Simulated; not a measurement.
# 1T-CdCl2 5 layers, AA: dipole of the cell against applied field, fitted and tested on a withheld row

System: 1T-CdCl2 5 layers, AA, 10 Cl and 5 Cd in the cell. Cell as run: a = 3.853, b = 3.853, c = 44.320 Å, angles 90.0, 90.0, 120.0°, 15 atoms. From the study “5-layer 1T-CdCl2 (AA) in a perpendicular field”.

Method: plane-wave DFT, PBE-D3(BJ), built-in PAW; response to a field along the normal, atoms held. The program's warnings: xc potential rough in thin density. Semilocal functionals give gaps that are too small, and excitons are not included. Spin-orbit coupling is left out, which matters for the bands of elements this heavy.

Results; the value marked ? is withheld:

```
applied field (V/Å)  dipole of the cell (e·Å)
               -0.1                   -0.1402
                  0                    0.0000
                0.1                    0.1402
                0.2                         ?
                0.3                    0.4208
```

Fit the rows given and predict the dipole of the cell at applied field = 0.2 V/Å.

**Law.** In a weak field the induced dipole is proportional to the field, so the points should lie on a straight line whose intercept is the permanent dipole. In symbols, p = c0 + c1 F, with dipole of the cell in e·Å.

**Fit.** Least squares on 4 rows: the means are 0.075 for F and 0.1052 for the value; the sums about the means are Sxx = 0.0875 and Sxy = 0.12272. So c1 = Sxy/Sxx = 1.40251 and c0 = 0.1052 − c1 × 0.075 = 1.1429e-5.

| applied field (V/Å) | computed | fit | computed − fit |
| --- | --- | --- | --- |
| -0.1 | -0.1402 | -0.14024 | 0.00004 |
| 0 | 0.0000 | 0.00001 | -0.00001 |
| 0.1 | 0.1402 | 0.14026 | -0.00006 |
| 0.3 | 0.4208 | 0.42076 | 0.00004 |

The slope, 1.4 e Å²/V, is the response of the cell; times 14.40 eV Å it is a polarisability volume α of 20.2 Å³. Over the cell's area of 12.86 Å², 4πα/A = 19.7 Å, which in a slab model is d (1 − 1/ε).

**Prediction.** At applied field = 0.2 V/Å the law predicts 0.28051 e·Å. The computed value is 0.2804 e·Å, 0.00011 below the prediction (under 0.1 % of it). The row lies between fitted rows, so this is an interpolation. The miss is 2.7 times the rms residual of the fit, 0.00004.

Wall times in the study that this comes from, which may hold more runs than are used here (PBE-D3(BJ), CdCl2, 15 atoms, k-mesh 12×12×1, cutoff 420 eV), all on 4 threads of Arm Neoverse N1, shared host:

| run | runs | wall time |
| --- | --- | --- |
| SCF, bands and DOS | 1 | 2.8 min |
| SCF and bands | 4 | 2.9 to 3.1 min each |

[Logs are printed without paths, hosts, clocks, repeated set-up lines and the standing remarks that a program may print on its own settings, such as how far it seeks lower states.]

[Hosts, paths, dates, database ids (printed as entryN), source tags and the programs' standing remarks are cut or masked in the printed files.]

[Maps of the electrostatic potential energy from the program leave out the sawtooth potential of an applied field or a dipole correction, so their vacuum need not be flat; planar profiles and work functions include it.]
